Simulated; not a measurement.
**Simulated STM of ZrSi2N4, 3 layers, AA'**

Aim: Tersoff-Hamann images and vacuum spectra of ZrSi2N4, 3 layers, AA'.

Program: an electronic-structure code. Level of theory: plane-wave DFT, LDA, built-in PAW, in the first sound run; inputs show where later runs differ. Results are calculated unless marked as measured.

## (1) The structure

The cell holds 21 atoms: 12 N, 6 Si and 3 Zr. Cell: a = 2.920 Å, b = 2.920 Å, c = 88.592 Å, α = 90.0°, β = 90.0°, γ = 120.0°. Vacuum lies along c.

Structure file:

```xyz
21
Lattice="2.9200 0.0000 0.0000 -1.4600 2.5288 0.0000 0.0000 0.0000 88.5925" Properties=species:S:1:pos:R:3
N     0.0000    0.0000   29.9000
Si    0.0000    1.6859   30.3694
N     0.0000    1.6859   32.1194
Zr    0.0000    0.0000   33.6321
N     0.0000    1.6859   35.1447
Si    0.0000    1.6859   36.8947
N     0.0000    0.0000   37.3642
N     0.0000    1.6859   40.5642
Si    0.0000    0.0000   41.0336
N     0.0000    0.0000   42.7836
Zr    0.0000    1.6859   44.2962
N     0.0000    0.0000   45.8089
Si    0.0000    0.0000   47.5589
N     0.0000    1.6859   48.0283
N     0.0000    0.0000   51.2283
Si    0.0000    1.6859   51.6977
N     0.0000    1.6859   53.4477
Zr    0.0000    0.0000   54.9604
N     0.0000    1.6859   56.4730
Si    0.0000    1.6859   58.2230
N     0.0000    0.0000   58.6925
```

## (2) Relaxation

The starting cell is a guess, so the in-plane lattice and the atoms are relaxed first, with the slab cut off from its images along the normal.

input.yaml

```yaml
crystal:
  lattice:
    - [2.92, 0.0, 0.0]
    - [-1.46, 2.5287941791, 0.0]
    - [0.0, 0.0, 88.5924572804]
  atoms:
    - { symbol: "N", position: [0.0, 0.0, 0.3375005155] }
    - { symbol: Si, position: [0.3333333333, 0.6666666667, 0.3427992993] }
    - { symbol: "N", position: [0.3333333333, 0.6666666667, 0.3625526739] }
    - { symbol: Zr, position: [0.0, 0.0, 0.3796268582] }
    - { symbol: "N", position: [0.3333333333, 0.6666666667, 0.3967010423] }
    - { symbol: Si, position: [0.3333333333, 0.6666666667, 0.416454417] }
    - { symbol: "N", position: [0.0, 0.0, 0.4217532008] }
    - { symbol: "N", position: [0.3333333333, 0.6666666667, 0.4578736573] }
    - { symbol: Si, position: [0.0, 0.0, 0.4631724412] }
    - { symbol: "N", position: [0.0, 0.0, 0.4829258158] }
    - { symbol: Zr, position: [0.3333333333, 0.6666666667, 0.5] }
    - { symbol: "N", position: [0.0, 0.0, 0.5170741842] }
    - { symbol: Si, position: [0.0, 0.0, 0.5368275588] }
    - { symbol: "N", position: [0.3333333333, 0.6666666667, 0.5421263427] }
    - { symbol: "N", position: [0.0, 0.0, 0.5782467992] }
    - { symbol: Si, position: [0.3333333333, 0.6666666667, 0.583545583] }
    - { symbol: "N", position: [0.3333333333, 0.6666666667, 0.6032989577] }
    - { symbol: Zr, position: [0.0, 0.0, 0.6203731418] }
    - { symbol: "N", position: [0.3333333333, 0.6666666667, 0.6374473261] }
    - { symbol: Si, position: [0.3333333333, 0.6666666667, 0.6572007007] }
    - { symbol: "N", position: [0.0, 0.0, 0.6624994845] }
  periodic: [true, true, false]
kpoints:
  mp_grid: { grid: [11, 11, 1] }
hamiltonian:
  xc: lda
scf:
  occupations: { method: fermi_dirac, width: 0.05 }
  convergence: { dr2_threshold: 1.0e-09 }
relax:
  f_tol: 0.015
  max_steps: 90
  cell: {}
output:
  write_potential: true
  write_density: true
  volumetric_format: npy
```

Run with:

```console
$ dft run input.yaml --threads 4 --pin off --max-ram 12288MiB --backend cpu --events-out ev --progress --plain --runs-dir out
```

Numbers of over 12 decimals in the logs are rounded to 6 here.

Log:

```text
Warning: relax.cell: scf.convergence.dr2_threshold = 1e-9 eV is looser than the 1.39548352538e-10 eV advised for a relaxation that steers and ends on the stress (1e-10 eV for each atom of the cell: 21, times the square of relax.cell.stress_2d_tol = 0.05 N/m over 38.8 Å (the atoms' height at the walk's start and 5 Å past either face), 1.289e-2 GPa, over a crystal's default 0.05). What an SCF threshold leaves in a stress goes as its square root, and in the free energy as the threshold itself, and one threshold admits the most on a small cell: [figures from the program's tests cut] Set scf.convergence.dr2_threshold to 1.39548352538e-10 eV or tighter. [rest of the remark cut]
Engine: dft, aarch64-unknown-linux-gnu
Pseudopotentials: kind: paw
Pseudopotential: N, paw, valence charge 5, recommended cutoff 420 eV (normal), N.paw
Pseudopotential: Si, paw, valence charge 4, recommended cutoff 420 eV (normal), Si.paw
Pseudopotential: Zr, paw, valence charge 12, recommended cutoff 420 eV (normal), Zr.paw
Functional definition: SPW92
  exchange = slater_x
  correlation = pw_c
Crystal: 21 atoms, lattice volume = 654.174 Å³
Basis set: ecut = 420 eV, 12681 PW (Γ)
Bands: 81, of which v1, the nominal top of the filled ones, is band 60 counted from 1 (59 counted from 0)
Symmetry: 12 space group operations
Space group: P-6m2 (ITA 187), of the structure as read, at distance tolerance 8.7e-5 Å
k-points: 16 of 121 (time reversal used)
Non-local potential: N, projectors of the file, l = 0: 2, l = 1: 2, l = 2: 1
Non-local potential: Si, projectors of the file, l = 0: 2, l = 1: 2, l = 2: 2
Non-local potential: Zr, projectors of the file, l = 0: 3, l = 1: 2, l = 2: 2, l = 3: 2
PAW form: soft (Blöchl's): semilocal exchange-correlation on the pseudo side does not see the compensation charge
PAW frozen core: N, regenerated for the run's functional, and the local potential with it (the file was generated under x = pbe(κ = 0.804, μ = 0.219515), c = pbe(β = 0.066725))
PAW frozen core: Si, regenerated for the run's functional, and the local potential with it (the file was generated under x = pbe(κ = 0.804, μ = 0.219515), c = pbe(β = 0.066725))
PAW frozen core: Zr, regenerated for the run's functional, and the local potential with it (the file was generated under x = pbe(κ = 0.804, μ = 0.219515), c = pbe(β = 0.066725))
PAW one-centre angular grid: N, 110 points (default); XC on 64 Gauss nodes
PAW one-centre angular grid: Si, 110 points (default); XC on 64 Gauss nodes
PAW one-centre angular grid: Zr, 590 points (default); XC on 64 Gauss nodes
Initial density: superposition of atomic densities (neutral atoms: chi_scale 0, normalization atom), corrected by the library's trained network
Initial wavefunctions: pseudopotential atomic-orbital guess
Functional: x = slater, c = lda
SCF iter   1: F=—  HF=-20390.438889 eV  |F-HF|=—  |Δ(HF+E_count)|=         —  Δρ=7.09e-3  dr2=4.77e-1  ethr=1.77e-3  ⟨swp⟩=10.8  Hψ=9500  notcnv=0  defer=146
preconditioner: auto → LDOS  [metal: Δε(μ)=0.049 eV  Ē_g=11.190 eV  σ=0.050 eV  W_gap=0.23  n_scr=56 (ndim 8)  ℏωp=14.2 eV  f_vac=0.637  D(μ)=3.00/eV (n_scr^D=24)  β→1.0]
SCF iter   2: F=—  HF=-20390.488585 eV  |F-HF|=—  |Δ(HF+E_count)|=   4.97e-2  Δρ=7.68e-3  dr2=5.97e-1  ethr=3.98e-4  ⟨swp⟩=4.5  Hψ=3343  notcnv=0  defer=177
SCF iter   3: F=—  HF=-20390.371022 eV  |F-HF|=—  |Δ(HF+E_count)|=   1.18e-1  Δρ=1.44e-3  dr2=1.53e-2  ethr=3.98e-4  ⟨swp⟩=2.9  Hψ=2195  notcnv=0  defer=177
SCF iter   4: F=—  HF=-20390.366927 eV  |F-HF|=—  |Δ(HF+E_count)|=   4.09e-3  Δρ=2.83e-4  dr2=5.32e-4  ethr=1.28e-5  ⟨swp⟩=4.1  Hψ=3491  notcnv=0  defer=177
SCF iter   5: F=—  HF=-20390.367016 eV  |F-HF|=—  |Δ(HF+E_count)|=   8.87e-5  Δρ=1.10e-4  dr2=8.58e-5  ethr=4.43e-7  ⟨swp⟩=3.1  Hψ=2769  notcnv=0  defer=177
SCF iter   6: F=—  HF=-20390.367045 eV  |F-HF|=—  |Δ(HF+E_count)|=   2.87e-5  Δρ=3.79e-5  dr2=8.99e-6  ethr=7.15e-8  ⟨swp⟩=2.9  Hψ=2289  notcnv=0  defer=177
SCF iter   7: F=—  HF=-20390.367185 eV  |F-HF|=—  |Δ(HF+E_count)|=   1.40e-4  Δρ=1.74e-5  dr2=2.91e-6  ethr=7.49e-9  ⟨swp⟩=4.0  Hψ=2973  notcnv=0  defer=177
SCF iter   8: F=—  HF=-20390.367185 eV  |F-HF|=—  |Δ(HF+E_count)|=   3.25e-7  Δρ=4.05e-6  dr2=1.60e-7  ethr=2.43e-9  ⟨swp⟩=2.7  Hψ=2151  notcnv=0  defer=177
SCF iter   9: F=—  HF=-20390.367185 eV  |F-HF|=—  |Δ(HF+E_count)|=   1.09e-7  Δρ=1.40e-6  dr2=1.55e-8  ethr=1.34e-10  ⟨swp⟩=3.9  Hψ=2974  notcnv=0  defer=177
SCF iter  10: F=—  HF=-20390.367186 eV  |F-HF|=—  |Δ(HF+E_count)|=   2.78e-8  Δρ=4.63e-7  dr2=2.33e-9  ethr=1.30e-11  ⟨swp⟩=3.5  Hψ=2965  notcnv=0  defer=177
SCF iter  11: F=-20390.367186 eV  HF=-20390.367186 eV  |F-HF|=1.05e-9  |Δ(HF+E_count)|=  5.97e-10  Δρ=1.54e-7  dr2=2.42e-10  ethr=1.00e-12  ⟨swp⟩=12.6  Hψ=10647  notcnv=0
SCF 1 converged in 11 iterations: F = -20390.367186 eV  dr2 = 2.42e-10
  greatest PAW one-centre occupation: 0.997 electrons in one spin orbital (limit 2), on the Zr atom at site 10 (counted from 0), in its partial waves of l = 0
relax step   1: F+E_penalty+E_count = -20390.36718551 eV  Δ(F+E_penalty+E_count) = +0.000e0 eV  max|allowed force component| = 3.473e0 eV/Å  Δτ_max = 0.0000 Å  P = +31.624 N/m  Ω = 654.174 Å³  fix = [c, alpha, beta]  reactions: c +0.000 N/m  (11 SCF iters, accepted)
Crystal: 21 atoms, lattice volume = 668.342 Å³
Basis set: ecut = 420 eV, 12837 PW (Γ)
Initial density: handed on by an earlier stage of this run
Initial wavefunctions: those handed on with the density
SCF iter   1: F=—  HF=-20395.015568 eV  |F-HF|=—  |Δ(HF+E_count)|=         —  Δρ=2.11e-2  dr2=3.88e0  ethr=3.10e-3  ⟨swp⟩=8.2  Hψ=6244  notcnv=0  defer=90
preconditioner: auto → Resta (q_TF=auto, 2.049 Å⁻¹)  ε∞=2.5  [insulator: Δε(μ)=0.841 eV  Ē_g=11.630 eV  σ=0.050 eV  W_gap=1.00  n_scr=56 (ndim 8)  ℏωp=14.1 eV  f_vac=0.647  D(μ)=0.00/eV (n_scr^D=0)  ε∞_Penn≈2.5  vacuum switching on, ρ_ref=9.8e-3 e/Å³]
SCF iter   2: F=—  HF=-20394.140333 eV  |F-HF|=—  |Δ(HF+E_count)|=   8.75e-1  Δρ=9.02e-3  dr2=6.33e-1  ethr=3.10e-3  ⟨swp⟩=3.9  Hψ=2739  notcnv=0  defer=171
SCF iter   3: F=—  HF=-20394.028986 eV  |F-HF|=—  |Δ(HF+E_count)|=   1.11e-1  Δρ=5.15e-3  dr2=1.39e-1  ethr=5.28e-4  ⟨swp⟩=4.4  Hψ=3033  notcnv=0  defer=179
SCF iter   4: F=—  HF=-20394.009097 eV  |F-HF|=—  |Δ(HF+E_count)|=   1.99e-2  Δρ=2.06e-3  dr2=2.71e-2  ethr=1.16e-4  ⟨swp⟩=3.1  Hψ=2738  notcnv=0  defer=176
SCF iter   5: F=—  HF=-20394.004768 eV  |F-HF|=—  |Δ(HF+E_count)|=   4.33e-3  Δρ=7.20e-4  dr2=2.44e-3  ethr=2.25e-5  ⟨swp⟩=2.9  Hψ=2479  notcnv=0  defer=176
[...]
iter 1 solved again at ethr=2.40e-7 eV; its pass at ethr=3.10e-3 eV (dr2=2.88e-4 eV) is discarded
SCF iter   1: F=—  HF=-20394.803386 eV  |F-HF|=—  |Δ(HF+E_count)|=         —  Δρ=9.24e-6  dr2=9.05e-8  ethr=2.40e-7  ⟨swp⟩=7.7  Hψ=17025  notcnv=0  defer=1
eigensolver tolerance schedule: the retry pair's looser diagonalisation over-reported the residual by 3180.00 of it (diagonalisation noise at 0.33 of the residual, at the tolerance the schedule requests for it); recorded, not acted on — ethr = c·dr2/N_el stays at c = 1.0e-1
preconditioner: auto → Resta (q_TF=auto, 2.035 Å⁻¹)  ε∞=2.4  [insulator: Δε(μ)=1.205 eV  Ē_g=11.715 eV  σ=0.050 eV  W_gap=1.00  n_scr=56 (ndim 8)  ℏωp=13.8 eV  f_vac=0.670  D(μ)=0.00/eV (n_scr^D=0)  ε∞_Penn≈2.4  vacuum switching on, ρ_ref=1.0e-2 e/Å³]
SCF iter   2: F=—  HF=-20394.803536 eV  |F-HF|=—  |Δ(HF+E_count)|=   1.50e-4  Δρ=4.45e-6  dr2=2.45e-8  ethr=7.55e-11  ⟨swp⟩=5.9  Hψ=5104  notcnv=0
SCF iter   3: F=—  HF=-20394.803544 eV  |F-HF|=—  |Δ(HF+E_count)|=   8.14e-6  Δρ=1.95e-6  dr2=4.93e-9  ethr=2.04e-11  ⟨swp⟩=3.4  Hψ=2432  notcnv=0
SCF iter   4: F=—  HF=-20394.803548 eV  |F-HF|=—  |Δ(HF+E_count)|=   3.54e-6  Δρ=6.36e-7  dr2=1.21e-8  ethr=4.11e-12  ⟨swp⟩=3.1  Hψ=2556  notcnv=0
SCF iter   5: F=-20394.803548 eV  HF=-20394.803548 eV  |F-HF|=3.97e-9  |Δ(HF+E_count)|=   6.11e-8  Δρ=1.76e-7  dr2=6.10e-10  ethr=1.00e-12  ⟨swp⟩=21.9  Hψ=13658  notcnv=0
SCF 17 converged in 5 iterations: F = -20394.803548 eV  dr2 = 6.10e-10
relax step  17: F+E_penalty+E_count = -20394.80354807 eV  Δ(F+E_penalty+E_count) = -1.932e-3 eV  max|allowed force component| = 2.523e-3 eV/Å  Δτ_max = 0.0000 Å  P = +0.033 N/m  Ω = 696.142 Å³  fix = [c, alpha, beta]  reactions: c +0.000 N/m  stress off target by 3.27e-2 N/m on what of the cell is left free  SCF on the basis re-selected at this cell (its energy is not comparable with the rows above)  (5 SCF iters)
basis re-selected at this cell: Δ(F+E_penalty+E_count) = -1.932e-3 eV, ΔP = +0.017 N/m vs the last step (what re-selecting the basis moved, of the pressure what is left beyond the Pulay correction that the steps carried, after the strain that the cell walked since its last selection, with what the two solves' SCF thresholds leave and, on support functions, any second-order correction that the steps lacked; it is no m [...]
WARN: The output density's exchange-correlation potential varies sharply where the density is thin. Do not read a vacuum level from v_tot or v_xc, or from such a field of the output density. On a cell that repeats whose density bears no net charge and no dipole along the vacuum's axis use v_es (v_loc + v_h of the components); under efield.dipole_correction with no amplitude use v_es + v_field, which holds any externa [...]
SCF converged after 5 iterations
Free energy (F): -20394.803548 eV
Harris-Foulkes:  -20394.803548 eV  (|F-HF|=3.97e-9)
Internal energy: -20394.803545 eV  (E = F + TS)
E sigma→0 (E₀):  -20394.803547 eV
Entropy (-TS):   -0.000003 eV (-0.000 meV/atom)
Fermi energy:    -5.866450 eV
--- Per-component energies (eV) ---
  E_band       = -2146.806239
  E_kinetic    = 2886.087741
  E_local      = -2132340.079292  (includes V_loc(G=0)·N_el)
  E_nonlocal   = 955.817419
  E_hartree    = 1064328.393502
  E_xc         = -1544.537903
  E_vxc        = -1794.359193  (∫ρ·V_xc dr)
  E_paw        = -12883.644979  (= ΣΔE_a)
  E_vpaw       = -511.081218  (= ΣTr[D̂ρ^β])
  E_aug_tail   = 0.001227  (compensation charges beyond the density's cutoff)
  E_ewald      = 1058200.581025
  E_core_change = 2.577716  (= ΣΔE_core)
  E_smearing   = -0.000003  (= −TS)
  E_closure    = -0.000000  (closes the sum)
  Σ components = -20394.803548   (vs F -20394.803548, Δ=0.00e0)
--- Forces (eV/Å), atoms counted from 1 ---
  atom   1  N      0.00000000    -0.00000000    -0.00000570
  atom   2  Si     0.00000000     0.00000000     0.00077742
  atom   3  N      0.00000000    -0.00000000    -0.00252308
  atom   4  Zr    -0.00000000    -0.00000000     0.00000238
  atom   5  N      0.00000000    -0.00000000     0.00185490
  atom   6  Si     0.00000000     0.00000000     0.00055735
  atom   7  N     -0.00000000    -0.00000000    -0.00074733
  atom   8  N      0.00000000     0.00000000     0.00085092
  atom   9  Si     0.00000000    -0.00000000    -0.00104194
  atom  10  N     -0.00000000     0.00000000    -0.00155807
  atom  11  Zr     0.00000000     0.00000000     0.00000000
  atom  12  N     -0.00000000     0.00000000     0.00155807
  atom  13  Si     0.00000000    -0.00000000     0.00104194
  atom  14  N      0.00000000     0.00000000    -0.00085092
  atom  15  N     -0.00000000    -0.00000000     0.00074733
  atom  16  Si     0.00000000     0.00000000    -0.00055735
  atom  17  N      0.00000000    -0.00000000    -0.00185490
  atom  18  Zr    -0.00000000    -0.00000000    -0.00000238
  atom  19  N      0.00000000    -0.00000000     0.00252308
  atom  20  Si     0.00000000     0.00000000    -0.00077742
  atom  21  N      0.00000000    -0.00000000     0.00000570
  max |Σ_I F_I| component: 6.48e-16 eV/Å
--- 2D stress c σ (N/m, compression-positive) ---
        0.032725      -0.000000       0.000000
       -0.000000       0.032725       0.000000
        0.000000       0.000000       0.000000
  P = ½ c Tr σ = 0.0327 N/m
--- Band table (eV; the first three rows and the last of 16) ---
  k-point 0: bands = [... 56 lower, -7.5253, -7.5253, -7.2090, -6.8412, -4.3070, -4.2686, -4.2249, -2.3155, ... 17 higher]
  k-point 1: bands = [... 56 lower, -7.5691, -7.4155, -7.1532, -6.8615, -4.3024, -4.2869, -4.2769, -2.3201, ... 17 higher]
  k-point 2: bands = [... 56 lower, -7.7072, -7.4791, -7.2042, -6.9806, -4.7110, -4.7029, -4.7020, -2.2492, ... 17 higher]
  k-point 15: bands = [... 56 lower, -7.2386, -6.5742, -6.4767, -6.4378, -4.6749, -4.6698, -4.6697, -1.6386, ... 17 higher]
  the weakly bound empty levels are not read free of the cell's end (no_gap_told)
--- Relaxed structure (15 steps of the walk, 15 accepted, 2 SCFs on fresh bases) ---
  F+E_penalty+E_count = -20394.80354807 eV   max|allowed force component| = 2.523e-3 eV/Å   (the final SCF, on the basis selected at the relaxed cell)
  cell:  # Å, volume = 696.1418 Å³
    - [3.012210, 5.118658166232025e-18, 0]
    - [-1.506105, 2.608650, 0]
    - [0, 0, 88.5924572804]
  atoms:
    - { symbol: N, position: [1.1953951192966228e-18, -1.6573624137598783e-17, 0.354205] }
    - { symbol: Si, position: [0.333333, 0.666667, 0.359400] }
    - { symbol: N, position: [0.333333, 0.666667, 0.378866] }
    - { symbol: Zr, position: [3.085904105507266e-18, -1.65736241375988e-17, 0.392964] }
    - { symbol: N, position: [0.333333, 0.666667, 0.407068] }
    - { symbol: Si, position: [0.333333, 0.666667, 0.426523] }
    - { symbol: N, position: [5.031975447761544e-18, -1.65736241375988e-17, 0.431624] }
    - { symbol: N, position: [0.333333, 0.666667, 0.461339] }
    - { symbol: Si, position: [8.738681467509884e-18, -1.657362413759837e-17, 0.466441] }
    - { symbol: N, position: [8.905884369808332e-18, -1.6573624137598355e-17, 0.485896] }
    - { symbol: Zr, position: [0.333333, 0.666667, 0.500000] }
    - { symbol: N, position: [1.2241220860838132e-17, -1.6573624137598373e-17, 0.514104] }
    - { symbol: Si, position: [1.2408423763136648e-17, -1.6573624137598382e-17, 0.533559] }
    - { symbol: N, position: [0.333333, 0.666667, 0.538661] }
    - { symbol: N, position: [1.6115129782886736e-17, -1.6573624137598795e-17, 0.568376] }
    - { symbol: Si, position: [0.333333, 0.666667, 0.573477] }
    - { symbol: N, position: [0.333333, 0.666667, 0.592932] }
    - { symbol: Zr, position: [1.8061201125140908e-17, -1.6573624137598792e-17, 0.607036] }
    - { symbol: N, position: [0.333333, 0.666667, 0.621134] }
    - { symbol: Si, position: [0.333333, 0.666667, 0.640600] }
    - { symbol: N, position: [1.9951710111351602e-17, -1.6573624137598774e-17, 0.645795] }
```

Elapsed: 10 min, on 4 threads of Arm Neoverse V2, shared host; peak memory 2 GiB; 40 min of CPU time.

The steps of the relaxation:

| step | energy less that of the first step (eV) | largest force component (eV/Å) | volume (Å³) |
| --- | --- | --- | --- |
| 1 | 0.0000 | 3.4729 | 654.17 |
| 2 | -3.6375 | 0.8625 | 668.34 |
| 3 | -4.1333 | 0.9437 | 690.56 |
| 4 | -4.1986 | 0.2805 | 692.88 |
| 5 | -4.2268 | 0.1502 | 692.53 |
| 6 | -4.2599 | 0.1856 | 692.37 |
| 7 | -4.2963 | 0.2186 | 692.57 |
| 8 | -4.3309 | 0.2258 | 692.87 |
| 9 | -4.3571 | 0.0608 | 693.82 |
| 10 | -4.3591 | 0.0439 | 694.64 |
| 11 | -4.3597 | 0.0659 | 694.95 |
| 12 | -4.3607 | 0.0374 | 694.42 |
| 13 | -4.3606 | 0.0012 | 694.64 |
| 14* | -4.4354 | 0.0019 | 694.64 |
| 15 | -4.4345 | 0.0093 | 696.03 |
| 16 | -4.4344 | 0.0025 | 696.14 |
| 17* | -4.4364 | 0.0025 | 696.14 |

Relaxation steps marked * repeat the geometry before them on a plane-wave basis chosen anew for their cell, so energy and pressure can jump there.

The run keeps the 12 symmetry operations that it works with, so distortions that break them were not tested.

| cell as run | before | after | change |
| --- | --- | --- | --- |
| a (Å) | 2.920 | 3.012 | +3.2 % |
| b (Å) | 2.920 | 3.012 | +3.2 % |

The atoms that moved most (Å, along periodic axes as changes of fractional coordinates times the final cell, across vacuum about the mean position):

| atom | dx | dy | dz | length |
| --- | --- | --- | --- | --- |
| N21 | 0.000 | 0.000 | -1.480 | 1.480 |
| N1 | 0.000 | 0.000 | 1.480 | 1.480 |
| Si20 | 0.000 | 0.000 | -1.471 | 1.471 |
| Si2 | 0.000 | 0.000 | 1.471 | 1.471 |
| N19 | 0.000 | 0.000 | -1.445 | 1.445 |
| N3 | 0.000 | 0.000 | 1.445 | 1.445 |
| Zr18 | 0.000 | 0.000 | -1.182 | 1.182 |
| Zr4 | 0.000 | 0.000 | 1.182 | 1.182 |

Final coordinates:

```xyz
21
Lattice="3.0122 0.0000 0.0000 -1.5061 2.6086 0.0000 0.0000 0.0000 88.5925" Properties=species:S:1:pos:R:3
N     0.0000    0.0000   31.3799
Si    0.0000    1.7391   31.8402
N     0.0000    1.7391   33.5647
Zr    0.0000    0.0000   34.8137
N     0.0000    1.7391   36.0632
Si    0.0000    1.7391   37.7867
N     0.0000    0.0000   38.2386
N     0.0000    1.7391   40.8712
Si    0.0000    0.0000   41.3231
N     0.0000    0.0000   43.0468
Zr    0.0000    1.7391   44.2962
N     0.0000    0.0000   45.5457
Si    0.0000    0.0000   47.2693
N     0.0000    1.7391   47.7213
N     0.0000    0.0000   50.3538
Si    0.0000    1.7391   50.8058
N     0.0000    1.7391   52.5293
Zr    0.0000    0.0000   53.7788
N     0.0000    1.7391   55.0278
Si    0.0000    1.7391   56.7523
N     0.0000    0.0000   57.2125
```

The lattice constant a goes from 2.920 to 3.012 Å.

[end of part 1 of 4]

[Logs are printed without paths, hosts, clocks, repeated set-up lines and the standing remarks that a program may print on its own settings, such as how far it seeks lower states.]

[Hosts, paths, dates, database ids (printed as entryN), source tags and the programs' standing remarks are cut or masked in the printed files.]
